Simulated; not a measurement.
# Changing one interface of ZrN/WS2/TaN, part 9 of 9

Aim: how does a layer inserted at one face change the conductance of ZrN/WS2/TaN? The lower electrode is ZrN rock salt(111), the upper one TaN rock salt(111); the barrier is WS2 3R layers (two layers in the relaxed core). In the first transport cell, after relaxation, the nearest pair of electrode and barrier is N–S at 3.37 Å, at a slant, too long for a bond, at the lower face and Ta–S at 2.66 Å, at a slant, at the upper one. A gap without bonds adds to the barrier. Added layers are forced onto the same net, whatever their own spacing. All share a net of side 3.253 Å, which strains the lower electrode by +0.0 %, the upper one by +4.1 % and the barrier by +2.6 %, against typed lattice constants near PBE's. The first steps treat the bulk electrodes alone.

PBE+D3(BJ) DFT, plane waves, PAW files (the session's first sound run).

So far, transmission at the Fermi level (a spin, zone mean): step 5 (transmission over a wide range of energy, inserted clean, atomic planes in the …) 0.0147; step 8 (transmission over a wide range of energy, inserted 2 monolayer of Ta at the …) 0.0525; step 9 (conductance on a fine mesh, inserted 2 monolayer of Ta at the left face, gap …) 0.0611; step 11 (T(E) of the junction, inserted 1 monolayer of Hf at the left face, gap between …) 0.0868; step 12 (conductance on a fine mesh, inserted 1 monolayer of Hf at the .

**14. A check of the settings: output.transmission.temperature = 400.0**

This step: PBE DFT, plane waves, PAW files; ballistic transmission by layer matching between semi-infinite leads; changed: output.transmission.temperature = 400.0.

System of this step: ZrN/WS2/TaN. The cell holds 36 atoms: 15 N, 7 Zr, 4 S, 2 W and 8 Ta. Its edges and angles: a = 3.253 Å, b = 3.253 Å, c = 62.233 Å, α = 90.0°, β = 90.0°, γ = 120.0°. Regions: left electrode, 15 atoms (8 N and 7 Zr); barrier, 6 atoms (4 S and 2 W); right electrode, 15 atoms (8 Ta and 7 N). Vacuum lies along c.

This run repeats an earlier one, its twin (the spectrum run, 6 atomic planes between the electrodes, clean), with one setting changed (output.transmission.temperature; files written aside). It is meant to test how the leads' temperature enters. Where the input is shown as a difference, that is against the step before, not the twin.

input.yaml reads:

```yaml
crystal:
  lattice:
    - [3.253, 0.0, 0.0]
    - [-1.6265, 2.8171806385, 0.0]
    - [0.0, 0.0, 62.2326269897]
  atoms:
    - { symbol: "N", position: [0.66666667, 0.33333333, 0.112481191] }
    - { symbol: Zr, position: [0.0, 0.0, 0.1334677048] }
    - { symbol: "N", position: [0.33333333, 0.66666667, 0.1544542187] }
    - { symbol: Zr, position: [0.66666667, 0.33333333, 0.1754407326] }
    - { symbol: "N", position: [0.0, 0.0, 0.1964272465] }
    - { symbol: Zr, position: [0.33333333, 0.66666667, 0.2174137603] }
    - { symbol: "N", position: [0.66666667, 0.33333333, 0.2384002742] }
    - { symbol: Zr, position: [0.0, 0.0, 0.2593867881] }
    - { symbol: "N", position: [0.33333333, 0.66666667, 0.280373302] }
    - { symbol: Zr, position: [0.66666667, 0.33333333, 0.3013598159] }
    - { symbol: "N", position: [0.0, 0.0, 0.3223463297] }
    - { symbol: Zr, position: [0.33333333, 0.66666667, 0.3433328436] }
    - { symbol: "N", position: [0.66666667, 0.33333333, 0.3643193575] }
    - { symbol: Zr, position: [0.0, 0.0, 0.3853058714] }
    - { symbol: "N", position: [0.33333333, 0.66666667, 0.3979540862] }
    - { symbol: S, position: [0.66666667, 0.33333333, 0.4429660862] }
    - { symbol: W, position: [0.33333333, 0.66666667, 0.4677439431] }
    - { symbol: S, position: [0.66666667, 0.33333333, 0.492445624] }
    - { symbol: S, position: [0.33333333, 0.66666667, 0.5376676001] }
    - { symbol: W, position: [0.0, 0.0, 0.5616449449] }
    - { symbol: S, position: [0.33333333, 0.66666667, 0.5899735632] }
    - { symbol: Ta, position: [0.66666667, 0.33333333, 0.6202617169] }
    - { symbol: "N", position: [0.0, 0.0, 0.6385798887] }
    - { symbol: Ta, position: [0.33333333, 0.66666667, 0.6577290364] }
    - { symbol: "N", position: [0.66666667, 0.33333333, 0.6768781841] }
    - { symbol: Ta, position: [0.0, 0.0, 0.6960273318] }
    - { symbol: "N", position: [0.33333333, 0.66666667, 0.7151764795] }
    - { symbol: Ta, position: [0.66666667, 0.33333333, 0.7343256273] }
    - { symbol: "N", position: [0.0, 0.0, 0.753474775] }
    - { symbol: Ta, position: [0.33333333, 0.66666667, 0.7726239227] }
    - { symbol: "N", position: [0.66666667, 0.33333333, 0.7917730704] }
    - { symbol: Ta, position: [0.0, 0.0, 0.8109222182] }
    - { symbol: "N", position: [0.33333333, 0.66666667, 0.8300713659] }
    - { symbol: Ta, position: [0.66666667, 0.33333333, 0.8492205136] }
    - { symbol: "N", position: [0.0, 0.0, 0.8683696613] }
    - { symbol: Ta, position: [0.33333333, 0.66666667, 0.887518809] }
kpoints:
  mp_grid: { grid: [12, 12, 1] }
scf:
  occupations: { method: fermi_dirac, width: 0.1 }
  max_iter: 150
hamiltonian:
  xc: pbe
output:
  transmission:
    kmesh: [12, 12]
    e_range: [-4, 2]
    de: 0.1
    leads: [[6, 8], [28, 30]]
    temperature: 400.0
  dos: { projected: true, e_range: [-6, 5], de: 0.05 }
  write_potential: true
  write_density: true
  volumetric_format: npy
```

Started as:

```
> dft run input.yaml --threads 4 --pin off --max-ram 10240MiB --backend cpu --events-out ev --progress --plain --runs-dir out
```

Numbers of over 12 decimals in the logs are rounded to 6 here.

What it wrote:

```text
[...]
Crystal: 36 atoms, lattice volume = 570.318 Å³
Basis set: ecut = 420 eV, 11367 PW (Γ)
Bands: 194, of which v1, the nominal top of the filled ones, is band 158 counted from 1 (157 counted from 0)
Symmetry: 6 space group operations
[...]
k-points: 19 of 144 (time reversal used)
[...]
SCF iter   1: F=—  HF=-138918.883256 eV  |F-HF|=—  |Δ(HF+E_count)|=         —  Δρ=2.14e-2  dr2=3.14e2  ethr=1.77e-3  ⟨swp⟩=8.0  Hψ=17689  notcnv=0
[...]
SCF iter  14: F=-138917.168632 eV  HF=-138917.168632 eV  |F-HF|=6.91e-8  |Δ(HF+E_count)|=   1.93e-8  Δρ=1.49e-6  dr2=7.65e-8  ethr=3.17e-11  ⟨swp⟩=15.6  Hψ=11231  notcnv=0
SCF 1 converged in 14 iterations: F = -138917.168632 eV  dr2 = 7.65e-8
[...]
transmission: 120 of 1197 steps passed
transmission: 240 of 1197 steps passed
[...]
transmission: 1197 of 1197 steps passed
[...]
SCF converged after 14 iterations
Free energy (F): -138917.168632 eV
[...]
Internal energy: -138916.658365 eV  (E = F + TS)
E sigma→0 (E₀):  -138916.913498 eV
Entropy (-TS):   -0.510267 eV (-14.174 meV/atom)
Fermi energy:    12.345979 eV
[...]
--- Band table (eV; the first three rows and the last of 19) ---
  k-point 0: bands = [... 154 lower, 11.7032, 11.8112, 11.9365, 11.9365, 12.0091, 12.1209, 12.1209, 12.1766, ... 32 higher]
  k-point 1: bands = [... 154 lower, 11.7816, 11.8181, 11.8431, 11.9255, 12.0535, 12.1365, 12.2063, 12.2785, ... 32 higher]
  k-point 2: bands = [... 154 lower, 11.7727, 11.8009, 11.9207, 12.0301, 12.0906, 12.1742, 12.2252, 12.3486, ... 32 higher]
  k-point 18: bands = [... 154 lower, 12.0413, 12.2790, 12.4372, 12.6812, 13.0187, 13.0233, 13.0305, 13.0330, ... 32 higher]
--- Transmission ---
  basis      : 85 plane waves across, 63 finite elements along
  points     : 19, standing for a mesh of 12 x 12
[...]
channels       : 1.375000e0 a spin
[...]
slowest decay  : 0.2956 /Å at (0.3333, 0.3333)
[...]
channels       : 2.083333e0 a spin
[...]
junction   : crystal 0 to crystal 1, 16.00 to 45.61 Å
    transmission   : 1.470379e-2 a spin
[...]
```

Run time: 4.2 min. Hardware: 4 threads of Arm Neoverse V2, shared host; peak memory 3.9 GiB; 15 min of CPU time.

This step gave:

- free energy: -138917.1686 eV
- Fermi energy: 12.35 eV
- transmission at the Fermi level (a spin, zone mean): 0.01470
- channels of the lower lead: 1.375
- channels of the upper lead: 2.083
- potential step in the lower lead: 41.4 meV

One spin. Table of transmission, zone mean by energy, zero at the Fermi level:

energy (eV), transmission, zone mean and a bar:
```
    -4.00      0.054 ############
    -3.70      0.085 ###################
    -3.40      0.001 
    -3.10      0.000 
    -2.90      0.000 
    -2.60      0.003 #
    -2.30      0.021 #####
    -2.00      0.040 #########
    -1.70      0.016 ####
    -1.40      0.083 ###################
    -1.10      0.016 ####
    -0.90      0.016 ####
    -0.60      0.074 #################
    -0.30      0.003 #
     0.00      0.015 ###
     0.30      0.001 
     0.60      0.000 
     0.90      0.001 
     1.10      0.001 
     1.40      0.002 
     1.70      0.131 ##############################
     1.90      0.116 ###########################
     2.00      0.043 ##########
```

One spin. Open channels, zone mean against energy, zero at the Fermi level:

```
energy (eV)  lower lead  upper lead
      -4.00        1.31       0.375
      -3.70       0.938       0.403
      -3.40       0.583       0.403
      -3.10       0.167       0.646
      -2.90       0.167       0.729
      -2.60       0.194       0.854
      -2.30       0.312        1.08
      -2.00       0.396        1.24
      -1.70       0.521        1.33
      -1.40       0.729        1.45
      -1.10       0.729        1.51
      -0.90       0.812        1.71
      -0.60        1.02        1.79
      -0.30        1.20        1.88
       0.00        1.38        2.08
       0.30        1.42        2.08
       0.60        1.71        2.18
       0.90        1.71        2.49
       1.10        1.92        3.01
       1.40        1.96        3.14
       1.70        1.81        3.26
       2.00        2.06        3.58
```

Transmission over k1 and k2. At 0.0000 eV from the Fermi level; zeros and values more than six decades under the largest are shown at that floor.

log10 of the mean of each cell; the least values stand at a floor. Values, 12 rows by 12 columns:
```
-3.7 -4.3 -3.9 -2.8 -2.8 -3.9 -4.3 -3.7 -5.3 -4.1 -4.1 -5.3
-4.5 -3.9 -3.7 -2.5 -2.8 -2.5 -3.7 -3.9 -4.5 -4.1 -6.5 -4.1
-4.0 -2.8 -2.5 -3.1 -2.1 -2.1 -3.1 -2.5 -2.8 -4.0 -4.1 -4.1
-4.5 -2.8 -2.8 -2.1 -2.4 -3.3 -2.4 -2.1 -2.8 -2.8 -4.5 -5.3
-3.7 -3.9 -2.5 -2.1 -3.3 -0.5 -0.5 -3.3 -2.1 -2.5 -3.9 -3.7
-6.1 -4.3 -3.7 -3.1 -2.4 -0.5 -1.6 -0.5 -2.4 -3.1 -3.7 -4.3
-3.7 -3.7 -3.9 -2.5 -2.1 -3.3 -0.5 -0.5 -3.3 -2.1 -2.5 -3.9
-4.5 -5.3 -4.5 -2.8 -2.8 -2.1 -2.4 -3.3 -2.4 -2.1 -2.8 -2.8
-4.0 -4.1 -4.1 -4.0 -2.8 -2.5 -3.1 -2.1 -2.1 -3.1 -2.5 -2.8
-4.5 -4.1 -6.5 -4.1 -4.5 -3.9 -3.7 -2.5 -2.8 -2.5 -3.7 -3.9
-3.7 -5.3 -4.1 -4.1 -5.3 -3.7 -4.3 -3.9 -2.8 -2.8 -3.9 -4.3
-6.1 -3.7 -4.5 -4.0 -4.5 -3.7 -6.1 -3.7 -4.5 -4.0 -4.5 -3.7
```
Columns: k1 (b1) from -0.5 to 0.417; rows upwards: k2 (b2) from -0.5 to 0.417.

Open channels of the lower lead over k1 and k2. At 0.0000 eV from the Fermi level.

Ten even steps from '_' (0.00) to '@' (3.00):
```
------****--------------
--------**----------__--
****----****----****----
--******--**--******----
------****@@@@****------
----------@@@@@@--------
--------****@@@@****----
------******--**--******
**----****----****----**
----__----------**------
----------------****----
------**----------**----
```
Columns: k1 (b1) from -0.5 to 0.417; rows upwards: k2 (b2) from -0.5 to 0.417.

Open channels of the upper lead over k1 and k2. At 0.0000 eV from the Fermi level.

Values, 12 rows by 12 columns:
```
1.00 1.00 2.00 2.00 2.00 2.00 1.00 1.00 3.00 3.00 3.00 3.00
1.00 2.00 3.00 2.00 2.00 2.00 3.00 2.00 1.00 3.00 3.00 3.00
2.00 2.00 2.00 2.00 2.00 2.00 2.00 2.00 2.00 2.00 3.00 3.00
1.00 2.00 2.00 2.00 3.00 3.00 3.00 2.00 2.00 2.00 1.00 3.00
1.00 2.00 2.00 2.00 3.00 3.00 3.00 3.00 2.00 2.00 2.00 1.00
1.00 1.00 3.00 2.00 3.00 3.00 3.00 3.00 3.00 2.00 3.00 1.00
1.00 1.00 2.00 2.00 2.00 3.00 3.00 3.00 3.00 2.00 2.00 2.00
1.00 3.00 1.00 2.00 2.00 2.00 3.00 3.00 3.00 2.00 2.00 2.00
2.00 3.00 3.00 2.00 2.00 2.00 2.00 2.00 2.00 2.00 2.00 2.00
1.00 3.00 3.00 3.00 1.00 2.00 3.00 2.00 2.00 2.00 3.00 2.00
1.00 3.00 3.00 3.00 3.00 1.00 1.00 2.00 2.00 2.00 2.00 1.00
1.00 1.00 1.00 2.00 1.00 1.00 1.00 1.00 1.00 2.00 1.00 1.00
```
Columns: k1 (b1) from -0.5 to 0.417; rows upwards: k2 (b2) from -0.5 to 0.417.

Projected DOS an atom over height of the atomic layer and energy from the Fermi level. Layers: N Zr N Zr N Zr N Zr N Zr N Zr N Zr N S W S S W S Ta N Ta N Ta N Ta N Ta N Ta N Ta N Ta; projections on atoms miss part of the total, and the computed bands can run out at the top of the range; a column is the mean of 3 neighbouring layers, the last of those left over.

Ten even steps from '_' (0.01 states/eV) to '@' (2.00 states/eV), each cell a mean:
```
..--::--__**++++--==::++
__::..::__==--==::==::++
__--..--____::==::==::++
__::..::____::==::==::++
__::..::____..--..--..--
........____::--..::..--
**......____::--..::..::
++............::......==
--..____**::__::..::..--
::____..**==..........--
::______--::++........::
==______..--....__..__..
________..==__..__..__..
________--==____________
__________--::__________
....::....==++__________
--::::--**==++__________
++--==--++--++__________
--**@@**--====______..__
--######::==::..::..::..
..--++--..::::..::..--::
..::::::__::----==----==
```
Columns: height of the atomic layer (Å) from 8.31 to 54.0 (not evenly spaced); rows upwards: energy from the Fermi level (eV) from -6 to 2.25.

The temperature enters the conductance and not T(E) itself. This run's window or step doesn't suffice for the thermal average, so it gives no conductance.

**15. Results**

| Quantity | Value |
| --- | --- |
| conductance, clean | 4.9e12 S/m² |
| conductance, 2 monolayer of Ta at the left face | 4.7e13 S/m² |
| conductance, 1 monolayer of Hf at the left face | 7.3e13 S/m² |

With 2 monolayer of Ta at the left face the conductance is 9.6 times that of the clean junction. With 1 monolayer of Hf at the left face the conductance is 15 times that of the clean junction. The program's largest error estimate on these conductances is 132 %, from the leads' potential steps, in the run that gave 4.9e12 S/m², so that value may be off by a large factor, and what is derived from it shares the doubt. In 3 of these 3 runs a lead's potential steps by more than 25 meV, which the program flags as too much. No spin-orbit coupling, phonons, disorder or image charges enter; the interfaces are ordered, one cell wide and lattice-matched by strain. Semilocal gaps are too small, which can bring a band edge of the barrier nearer to the Fermi level than it is.

[Logs are printed without paths, hosts, clocks, repeated set-up lines and the standing remarks that a program may print on its own settings, such as how far it seeks lower states.]

[Hosts, paths, dates, database ids (printed as entryN), source tags and the programs' standing remarks are cut or masked in the printed files.]
